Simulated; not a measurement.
# One crystal, many levels of theory: GeH5CBr3N2 (CH(NH2)2GeBr3)

Which level of theory is worth its cost for the gap of GeH5CBr3N2 (CH(NH2)2GeBr3)?

Calculated with an electronic-structure code; density functionals, hybrids and G0W0, plane waves, PAW.

The structure was built from a prototype and need not be the compound's stable phase.

## (1) The starting structure

The cell holds 12 atoms: 1 C, 5 H, 2 N, 1 Ge and 3 Br. Cell: a = 5.963 Å, b = 5.862 Å, c = 5.961 Å, α = 89.1°, β = 80.5°, γ = 91.0°.

The structure was relaxed with PBE-D3(BJ). The runs that relaxed it are not among those shown. The default PAW set here is soft_2. Its files were made with PBE.

## (2) PBE on the 4×4×4 mesh

The cheap functional maps the bands first; the places of the edges decide which points the dearer methods must see.

This step: DFT, PBE, plane waves, PAW.

File input.yaml:

```yaml
crystal:
  lattice:
    - [5.9417565989, -0.0551884511, 0.4964359377]
    - [-0.0551884511, 5.8619710545, 0.0465831515]
    - [0.4964359377, 0.0465831515, 5.9399761237]
  atoms:
    - { symbol: C, position: [-0.0277864689, 0.9342290028, 0.028094965] }
    - { symbol: H, position: [-0.0930231544, 0.7675167529, 0.094931968] }
    - { symbol: "N", position: [0.8799000862, 0.0262781902, 0.8644693122] }
    - { symbol: "N", position: [0.1371778016, 0.0285304112, 0.1172269404] }
    - { symbol: H, position: [0.7538193666, 0.9416171918, -0.1987364375] }
    - { symbol: H, position: [0.202875516, 0.9459863878, 0.2427322448] }
    - { symbol: H, position: [0.9344465668, 0.1797635521, 0.7876829357] }
    - { symbol: H, position: [0.2123803387, 0.1824108012, 1.061338748] }
    - { symbol: Ge, position: [0.4743475668, 0.527988309, 0.5245814029] }
    - { symbol: Br, position: [0.4689318564, 0.5108296657, -0.048604875] }
    - { symbol: Br, position: [0.5079560114, -0.0380692697, 0.4913735585] }
    - { symbol: Br, position: [0.0478425875, 0.5081694063, 0.5319723493] }
kpoints:
  mp_grid: { grid: [4, 4, 4] }
  band_path:
    path:
      - [[0.0, 0.0, 0.0], [0.5, 0.0, 0.0], [0.5, 0.5, 0.0], [0.0, 0.0, 0.0], [0.5, 0.5, 0.5], [0.5, 0.0, 0.0]]
      - [[0.5, 0.5, 0.0], [0.5, 0.5, 0.5]]
    npoints: 10
hamiltonian:
  xc: pbe
scf:
  occupations: { method: fermi_dirac, width: 0.02 }
  n_extra_bands: 8
output:
  eigenvalues: true
  write_density: true
  write_potential: true
  elf: true
  volumetric_format: npy
```

On the command line:

```
$ dft run input.yaml --threads 3 --pin off --max-ram 92160MiB --backend cuda --events-out ev --progress --plain --runs-dir out --devices 1 --max-vram 13GiB  # rebuilt from the run's record
```

Numbers of over 12 decimals in the logs are rounded to 6 here.

The program printed:

```text
scf.n_extra_bands = 8 over 27 filled bands (N_el = 54.0): the run solves 35 bands
GPUs: using 1 of 1 available (devices: 1).
Engine: dft, x86_64-unknown-linux-gnu
Pseudopotentials: kind: paw
Pseudopotential: C, paw, valence charge 4, recommended cutoff 420 eV (normal), C.paw
Pseudopotential: H, paw, valence charge 1, recommended cutoff 420 eV (normal), H.paw
Pseudopotential: N, paw, valence charge 5, recommended cutoff 420 eV (normal), N.paw
Pseudopotential: Ge, paw, valence charge 14, recommended cutoff 420 eV (normal), Ge.paw
Pseudopotential: Br, paw, valence charge 7, recommended cutoff 420 eV (normal), Br.paw
Functional definition: PBE
  parameter kappa = 0.804
  parameter beta = 0.066725
  exchange = pbe_x(kappa = kappa, mu = beta*pi^2/3)
  correlation = pbe_c(beta = beta)
device memory: the entry about to start is reckoned to put 3.4 GiB on a device that reports 65.7 GiB free (of which the cap on the GPU budget leaves the run 13.0 GiB)
GPU FFT provider: cuFFT
GPU libraries: cuBLAS 13.8.2, cuFFT 12.4.0, cuSOLVER 12.3.4
Crystal: 12 atoms, lattice volume = 205.414 Å³
Basis set: ecut = 420 eV, 3999 PW (Γ)
Bands: 35, of which v1, the nominal top of the filled ones, is band 27 counted from 1 (26 counted from 0)
Symmetry: 1 space group operations
Space group: P1 (ITA 1), of the structure as read, at distance tolerance 5.9e-5 Å
k-points: 36 of 64 (time reversal used)
Non-local potential: C, projectors of the file, l = 0: 2, l = 1: 2, l = 2: 1
Non-local potential: H, projectors of the file, l = 0: 2, l = 1: 1
Non-local potential: N, projectors of the file, l = 0: 2, l = 1: 2, l = 2: 1
Non-local potential: Ge, projectors of the file, l = 0: 2, l = 1: 2, l = 2: 3, l = 3: 1
Non-local potential: Br, projectors of the file, l = 0: 2, l = 1: 2, l = 2: 2
PAW form: soft (Blöchl's): semilocal exchange-correlation on the pseudo side does not see the compensation charge
PAW one-centre angular grid: C, 110 points (default); XC on 64 Gauss nodes
PAW one-centre angular grid: H, 110 points (default); XC on 64 Gauss nodes
PAW one-centre angular grid: N, 110 points (default); XC on 64 Gauss nodes
PAW one-centre angular grid: Ge, 590 points (default); XC on 64 Gauss nodes
PAW one-centre angular grid: Br, 110 points (default); XC on 64 Gauss nodes
Initial density: superposition of atomic densities (neutral atoms: chi_scale 0, normalization atom), corrected by the library's trained network
Initial wavefunctions: pseudopotential atomic-orbital guess
GPU buffer pool allocated for 64000 grid points (all kernels)
GPU transforms: local potential and band sums: pruned to the plane-wave sphere, on 40×40×40
Functional: x = pbe(κ = 0.804, μ = 0.219515), c = pbe(β = 0.066725)
SCF iter   1: F=—  HF=-13747.900772 eV  |F-HF|=—  |Δ(HF+E_count)|=         —  Δρ=3.15e-3  dr2=3.24e-2  ethr=1.77e-3  ⟨swp⟩=8.0  Hψ=6409  notcnv=0  defer=5
preconditioner: auto → Resta (q_TF=auto, 2.184 Å⁻¹)  ε∞=3.1  [insulator: Δε(μ)=2.172 eV  Ē_g=11.588 eV  σ=0.020 eV  W_gap=1.00  n_scr=32 (ndim 8)  ℏωp=16.8 eV  f_vac=0.082  D(μ)=0.00/eV (n_scr^D=0)  ε∞_Penn≈3.1]
SCF iter   2: F=—  HF=-13747.893609 eV  |F-HF|=—  |Δ(HF+E_count)|=   7.16e-3  Δρ=1.45e-3  dr2=7.79e-3  ethr=6.00e-5  ⟨swp⟩=2.2  Hψ=2224  notcnv=0  defer=113
SCF iter   3: F=—  HF=-13747.891190 eV  |F-HF|=—  |Δ(HF+E_count)|=   2.42e-3  Δρ=4.26e-4  dr2=8.81e-4  ethr=1.44e-5  ⟨swp⟩=2.1  Hψ=1938  notcnv=0  defer=113
SCF iter   4: F=—  HF=-13747.891037 eV  |F-HF|=—  |Δ(HF+E_count)|=   1.53e-4  Δρ=2.23e-4  dr2=1.04e-4  ethr=1.63e-6  ⟨swp⟩=2.0  Hψ=1993  notcnv=0  defer=113
SCF iter   5: F=—  HF=-13747.891102 eV  |F-HF|=—  |Δ(HF+E_count)|=   6.50e-5  Δρ=9.90e-5  dr2=2.15e-5  ethr=1.93e-7  ⟨swp⟩=2.0  Hψ=1810  notcnv=0  defer=113
SCF iter   6: F=—  HF=-13747.890969 eV  |F-HF|=—  |Δ(HF+E_count)|=   1.34e-4  Δρ=1.83e-5  dr2=7.22e-7  ethr=3.99e-8  ⟨swp⟩=2.0  Hψ=1808  notcnv=0  defer=113
SCF iter   7: F=-13747.890970 eV  HF=-13747.890970 eV  |F-HF|=8.29e-8  |Δ(HF+E_count)|=   1.16e-6  Δρ=4.57e-6  dr2=5.39e-8  ethr=1.85e-10  ⟨swp⟩=10.8  Hψ=5141  notcnv=0
SCF 1 converged in 7 iterations: F = -13747.890970 eV  dr2 = 5.39e-8
[...]
device memory: the entry about to start is reckoned to put 2.3 GiB on a device that reports 73.2 GiB free (of which the cap on the GPU budget leaves the run 13.0 GiB)
NSCF: frozen V_eff on 62 k-points
SCF converged after 7 iterations
Free energy (F): -13747.890970 eV
Harris-Foulkes:  -13747.890970 eV  (|F-HF|=8.29e-8)
Internal energy: -13747.890970 eV  (E = F + TS)
E sigma→0 (E₀):  -13747.890970 eV
Fermi energy:    3.077381 eV
--- Per-component energies (eV) ---
  E_band       = -451.185886
  E_kinetic    = 930.744059
  E_local      = -4883.709331  (includes V_loc(G=0)·N_el)
  E_nonlocal   = 752.337688
  E_hartree    = 1887.886448
  E_xc         = -1077.499076
  E_vxc        = -638.712097  (∫ρ·V_xc dr)
  E_paw        = -9112.669294  (= ΣΔE_a)
  E_vpaw       = -387.614482  (= ΣTr[D̂ρ^β])
  E_aug_tail   = -0.005910  (compensation charges beyond the density's cutoff)
  E_ewald      = -2244.975553
  E_smearing   = -0.000000  (= −TS)
  E_closure    = 0.000000  (closes the sum)
  Σ components = -13747.890970   (vs F -13747.890970, Δ=0.00e0)
--- Band table (eV; the first three rows and the last of 36) ---
  k-point 0: bands = [... 23 lower, 0.3068, 0.4478, 0.4646, 0.9033, 5.3438, 6.3253, 7.0126, 7.3151, ... 4 higher]
  k-point 1: bands = [... 23 lower, 0.2918, 0.3845, 0.5093, 0.8999, 5.3702, 5.8900, 6.7403, 7.1146, ... 4 higher]
  k-point 2: bands = [... 23 lower, 0.3280, 0.4061, 0.5520, 0.9431, 4.7760, 5.3871, 6.9993, 7.0970, ... 4 higher]
  k-point 35: bands = [... 23 lower, 0.6637, 0.7778, 0.7804, 1.9996, 4.1552, 4.2611, 4.4172, 5.3613, ... 4 higher]
```

Wall time 11 s (1 × NVIDIA H100 80GB HBM3 (shared by 6 runs) with 3 threads of AMD EPYC 7R13 (Zen 3), shared host); peak memory 1 GiB; 6.3 s of CPU time.

This step gave:

- filled bands: 27
- gap: 2.156 eV
- valence top at: R
- conduction bottom at: R
- least direct gap: 2.156 eV

The gap is direct, at (0.500, 0.500, 0.500).

## (3) PBE+SOC on the 4×4×4 mesh

The many-body steps leave out spin-orbit coupling, so its effect is taken from a two-component run, with twice the bands.

This step: DFT, PBE with spin-orbit coupling, plane waves, PAW.

Changes to input.yaml since step 2:

```diff
@@ -21,6 +21,4 @@
   band_path:
-    path:
-      - [[0.0, 0.0, 0.0], [0.5, 0.0, 0.0], [0.5, 0.5, 0.0], [0.0, 0.0, 0.0], [0.5, 0.5, 0.5], [0.5, 0.0, 0.0]]
-      - [[0.5, 0.5, 0.0], [0.5, 0.5, 0.5]]
-    npoints: 10
+    path: [[0.0, 0.0, 0.0], [0.5, 0.0, 0.0], [0.5, 0.5, 0.0], [0.5, 0.5, 0.5]]
+    npoints: 1
 hamiltonian:
@@ -28,9 +26,8 @@
 scf:
-  occupations: { method: fermi_dirac, width: 0.02 }
-  n_extra_bands: 8
+  occupations: { method: fixed }
+  n_extra_bands: 16
+magnetization:
+  noncollinear: true
+  spin_orbit: true
 output:
   eigenvalues: true
-  write_density: true
-  write_potential: true
-  elf: true
-  volumetric_format: npy
```

The program printed:

```text
[...]
GPUs: using 1 of 1 available (devices: 1).
[...]
non-collinear run that drives no moment, with spin-orbit: no starting moment large enough to seed its density (crystal.atoms[].spin), no starting occupations that ask for one, no magnetisation constraint and no magnetic field, so the semilocal B_xc is pinned to zero
[...]
GPU FFT provider: cuFFT
GPU libraries: cuBLAS 13.8.2, cuFFT 12.4.0, cuSOLVER 12.3.4
Crystal: 12 atoms, lattice volume = 205.414 Å³
Basis set: ecut = 420 eV, 3999 PW (Γ)
Bands: 70, of which v1, the nominal top of the filled ones, is band 54 counted from 1 (53 counted from 0)
Symmetry: 1 space group operations + 1 with time reversal
[...]
k-points: 36 of 64 (time reversal used)
Projection manifold: j_resolved (fully-relativistic pseudo-atomic orbitals)
[...]
GPU buffer pool allocated for 64000 grid points (all kernels)
[...]
site 7: m = (+0.0000, +0.0000, +0.0000) μB, |m| = 0.0000 μB  (R = 0.42 Å)
  site 8: m = (+0.0000, +0.0000, +0.0000) μB, |m| = 0.0000 μB  (R = 1.05 Å)
  site 9: m = (+0.0000, +0.0000, +0.0000) μB, |m| = 0.0000 μB  (R = 1.01 Å)
  site 10: m = (+0.0000, +0.0000, +0.0000) μB, |m| = 0.0000 μB  (R = 1.04 Å)
  site 11: m = (+0.0000, +0.0000, +0.0000) μB, |m| = 0.0000 μB  (R = 1.01 Å)
Free energy (F): -13749.070222 eV
[...]
Internal energy: -13749.070222 eV  (E = F + TS)
E sigma→0 (E₀):  -13749.070222 eV
Fermi energy:    2.022757 eV
[...]
--- Band table (eV; the first three rows and the last of 36) ---
  k-point 0: bands = [... 50 lower, 0.5713, 0.5713, 0.9627, 0.9627, 5.3423, 5.3423, 6.3243, 6.3243, ... 12 higher]
  k-point 1: bands = [... 50 lower, 0.5456, 0.5875, 0.8880, 1.0173, 5.3678, 5.3694, 5.8835, 5.8962, ... 12 higher]
  k-point 2: bands = [... 50 lower, 0.6056, 0.6056, 0.9920, 0.9920, 4.7784, 4.7784, 5.3854, 5.3854, ... 12 higher]
  k-point 35: bands = [... 50 lower, 0.8694, 0.8694, 2.0228, 2.0228, 4.1418, 4.1418, 4.2702, 4.2702, ... 12 higher]
[key lines of the parts left out:]
SCF converged after 10 iterations
Magnetization: |M| = 0.0000 μB,  M = (+0.0000, +0.0000, +0.0000) μB
```

The job ended after 6.4 s (1 × NVIDIA H100 80GB HBM3 (shared by 6 runs) with 3 threads; peak memory 1 GiB; 11 s of CPU time).

Numbers from this step:

```
gap                  : 2.119 eV
valence top at       : R
conduction bottom at : R
least direct gap     : 2.119 eV
```

The gap stands −0.04 eV against PBE.

## (4) r2SCAN on the 4×4×4 mesh

The meta-GGA depends on the orbitals through the kinetic-energy density, which usually opens the gap somewhat.

This step: DFT, r2SCAN, plane waves, PAW.

Changes to input.yaml since step 3:

```diff
@@ -24,9 +24,6 @@
 hamiltonian:
-  xc: pbe
+  xc: r2scan
 scf:
   occupations: { method: fixed }
-  n_extra_bands: 16
-magnetization:
-  noncollinear: true
-  spin_orbit: true
+  n_extra_bands: 8
 output:
```

The program printed:

```text
[...]
GPUs: using 1 of 1 available (devices: 1).
[...]
GPU FFT provider: cuFFT
GPU libraries: cuBLAS 13.8.2, cuFFT 12.4.0, cuSOLVER 12.3.4
Crystal: 12 atoms, lattice volume = 205.414 Å³
Basis set: ecut = 500 eV, 5201 PW (Γ), exchange–correlation on 180×180×180 points (64 copies of the dense FFT grid, shifted against one another)
[...]
--- Band table (eV; the first three rows and the last of 36) ---
  k-point 0: bands = [... 23 lower, -0.1039, 0.0388, 0.0523, 0.5289, 5.4581, 6.4760, 7.1257, 7.3964, ... 4 higher]
  k-point 1: bands = [... 23 lower, -0.1160, -0.0243, 0.1015, 0.5391, 5.4862, 5.9534, 6.8805, 7.2239, ... 4 higher]
  k-point 2: bands = [... 23 lower, -0.0781, -0.0009, 0.1495, 0.6117, 4.8107, 5.5069, 7.0936, 7.1736, ... 4 higher]
  k-point 35: bands = [... 23 lower, 0.2635, 0.3734, 0.3783, 1.7250, 4.2017, 4.2890, 4.4551, 5.4804, ... 4 higher]
[key lines of the parts left out:]
SCF converged after 8 iterations
Free energy (F): -13787.825494 eV
Fermi energy:    1.724977 eV
```

Run time: 6.4 s. Hardware: 1 × NVIDIA H100 80GB HBM3 (shared by 6 runs) with 3 threads; peak memory 1.2 GiB; 9.3 s of CPU time.

Numbers from this step:

* gap: 2.477 eV
* valence top at: R
* conduction bottom at: R
* least direct gap: 2.477 eV

The gap stands +0.32 eV against PBE.

## (5) HSE06 on the 4×4×4 mesh

The screened hybrid is the usual rung above semilocal functionals: a quarter of exact exchange, cut off beyond a few ångström.

This step: DFT, HSE06, plane waves, PAW.

Changes to input.yaml since step 4:

```diff
@@ -24,3 +24,3 @@
 hamiltonian:
-  xc: r2scan
+  xc: hse06
 scf:
@@ -30 +30,5 @@
   eigenvalues: true
+  write_density: true
+  write_potential: true
+  elf: true
+  volumetric_format: npy
```

The program printed:

```text
[...]
GPUs: using 1 of 1 available (devices: 1).
[...]
davidson cushion auto → on  (no smearing: the cushion is to keep the highest requested band from converging to the state above it; pin scf.eigensolver.cushion to override)
[...]
GPU FFT provider: cuFFT
GPU libraries: cuBLAS 13.8.2, cuFFT 12.4.0, cuSOLVER 12.3.4
Crystal: 12 atoms, lattice volume = 205.414 Å³
Basis set: ecut = 420 eV, 3999 PW (Γ)
[...]
Fermi energy:    1.540746 eV
[...]
--- Band table (eV; the first three rows and the last of 36) ---
  k-point 0: bands = [... 23 lower, -0.5655, -0.4124, -0.3901, 0.1325, 5.9400, 6.7222, 7.4972, 7.8435, ... 4 higher]
  k-point 1: bands = [... 23 lower, -0.5777, -0.4807, -0.3491, 0.1686, 5.9765, 6.2784, 7.1536, 7.6020, ... 4 higher]
  k-point 2: bands = [... 23 lower, -0.5405, -0.4621, -0.3096, 0.3068, 5.0718, 6.0023, 7.4776, 7.5748, ... 4 higher]
  k-point 35: bands = [... 23 lower, -0.1808, -0.0696, -0.0656, 1.5407, 4.4238, 4.5146, 4.6752, 5.9844, ... 4 higher]
[key lines of the parts left out:]
Free energy (F): -13754.238299 eV
```

The job ended after 43 s (1 × NVIDIA H100 80GB HBM3 (shared by 6 runs) with 3 threads; peak memory 1.8 GiB; 76 s of CPU time).

Numbers from this step:

```yaml
gap: 2.883 eV
valence_top_at: R
conduction_bottom_at: R
least_direct_gap: 2.883 eV
```

The gap stands +0.73 eV against PBE.

(Part 1 of 2 ends here.)

[Paths, hosts, dates, memory and timing lines, banners, echoed tables and standing remarks are left out of the program output.]

[Logs are printed without paths, hosts, clocks, repeated set-up lines and the standing remarks that a program may print on its own settings, such as how far it seeks lower states.]

[Runs of the session that timed out or met a known fault of the program may be left out.]

[Cells called generated may have been cut or substituted from an entry of the Crystallography Open Database or the Materials Project.]

[Hosts, paths, dates, database ids (printed as entryN), source tags and the programs' standing remarks are cut or masked in the printed files.]
